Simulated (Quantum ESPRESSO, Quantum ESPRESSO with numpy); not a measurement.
Entries from a set of simulations; values are calculated unless marked as measured.

```json
{"subject": "Band extrema and thermoelectric coefficients of SiC (2H polytype, cell built by hand)", "lattice_ang": [[3.0757, 0.0, 0.0], [-1.5378, 2.6636, 0.0], [0.0, 0.0, 5.0471]], "atoms": [["Si", 0.3333, 0.6667, 0.9996], ["Si", 0.6667, 0.3333, 0.4996], ["C", 0.3333, 0.6667, 0.3754], ["C", 0.6667, 0.3333, 0.8754]], "method": "DFT PBEsol, scalar-relativistic, plane waves, GBRV ultrasoft pseudopotentials", "program": "Quantum ESPRESSO 7.5 and Quantum ESPRESSO with numpy post-processing", "settings_of_one_run": "cutoff 45 Ry, 9×9×6 k-mesh, fixed occupations, SCF threshold 1.00e-11 Ry", "cost": "8 runs, 86 s in all on 4 MPI ranks of Intel Xeon at 2.70GHz, shared host (the runs of this entry)", "notes": "Semilocal functionals usually give gaps that are too small, and light masses that are too light along with them. The cell was built by hand with ideal stacking and relaxed free-standing, without a substrate.", "results": {"gap": "2.123 eV, indirect", "valence_band_maximum": "Γ", "conduction_band_minimum": "K", "electron_masses_m": "0.259, 0.427, 0.427", "electron_valleys": "2", "hole_masses_along_100_from_the_top_branch_down_m": "2.44, 0.32, 1.37", "hole_masses_along_001_from_the_top_branch_down_m": "1.53, 1.53, 0.204", "seebeck_coefficient_at_300_k_n_type_1e19_cm_minus3_x_y_z": "-235, -235, -229 µV/K", "seebeck_coefficient_at_300_k_p_type_1e19_cm_minus3_x_y_z": "387, 387, 389 µV/K"}}
```

[Launcher and loader lines and one remark on files are left out of these logs.]

[Logs are printed without paths, hosts, clocks, repeated set-up lines and the standing remarks that a program may print on its own settings, such as how far it seeks lower states.]

[Hosts, paths, dates, database ids (printed as entryN), source tags and the programs' standing remarks are cut or masked in the printed files.]
